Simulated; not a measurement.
Entries from a set of simulations; values are calculated unless marked as measured.

### Rh(111) / 4.5 Å / 2 layers Pt(111) / 5.5 Å / Rh(111): current against voltage

The cell holds 26 atoms: 24 Rh and 2 Pt. Its edges and angles: a = 2.689 Å, b = 2.689 Å, c = 74.714 Å, α = 90.0°, β = 90.0°, γ = 120.0°. It derives from Rh and Pt. Regions: left lead, 12 atoms (12 Rh); right lead, 12 atoms (12 Rh); film, 2 atoms (2 Pt). Vacuum lies along c.

```yaml
method: plane-wave DFT, PBE, PAW files; density and current solved under bias between two reservoirs (Landauer), atoms on ideal sites; PAW set soft_1
program: unnamed code
settings_of_one_run: cutoff 420 eV, 8×8×1 k-mesh, Fermi-Dirac occupations, smearing width 0.1 eV, lead face Rh(111), film Pt(111), film layers 2, gap left 4.5 Å, gap right 5.5 Å, PAW set soft 1
cost: 2 runs, 12 min in all on 4 threads of Arm Neoverse V2, shared host (the runs of this entry)
notes: The program’s warnings: xc potential rough in thin density. On every other k-point the current with the probe differs by up to 0.80 % (at 0.5 V), a sign, though no proof, that the mesh serves. Spin-orbit coupling is left out, which matters for Pt.
conductance_at_0_v_with_the_probe: 2.6e13 S/m²
current_density_at_0p5_v_with_the_probe: 1.23e13 A/m²
voltage_drop_at_0p5_v_with_the_probe: 0.496 V
```

With the voltage probe the junction passes 1.2e13 A/m² at 0.5 V and has a conductance of 2.6e13 S/m² at 0 V. With 0.021 G0 per surface cell the junction is in the tunnelling regime.

[Logs are printed without paths, hosts, clocks, repeated set-up lines and the standing remarks that a program may print on its own settings, such as how far it seeks lower states.]

[Hosts, paths, dates, database ids (printed as entryN), source tags and the programs' standing remarks are cut or masked in the printed files.]
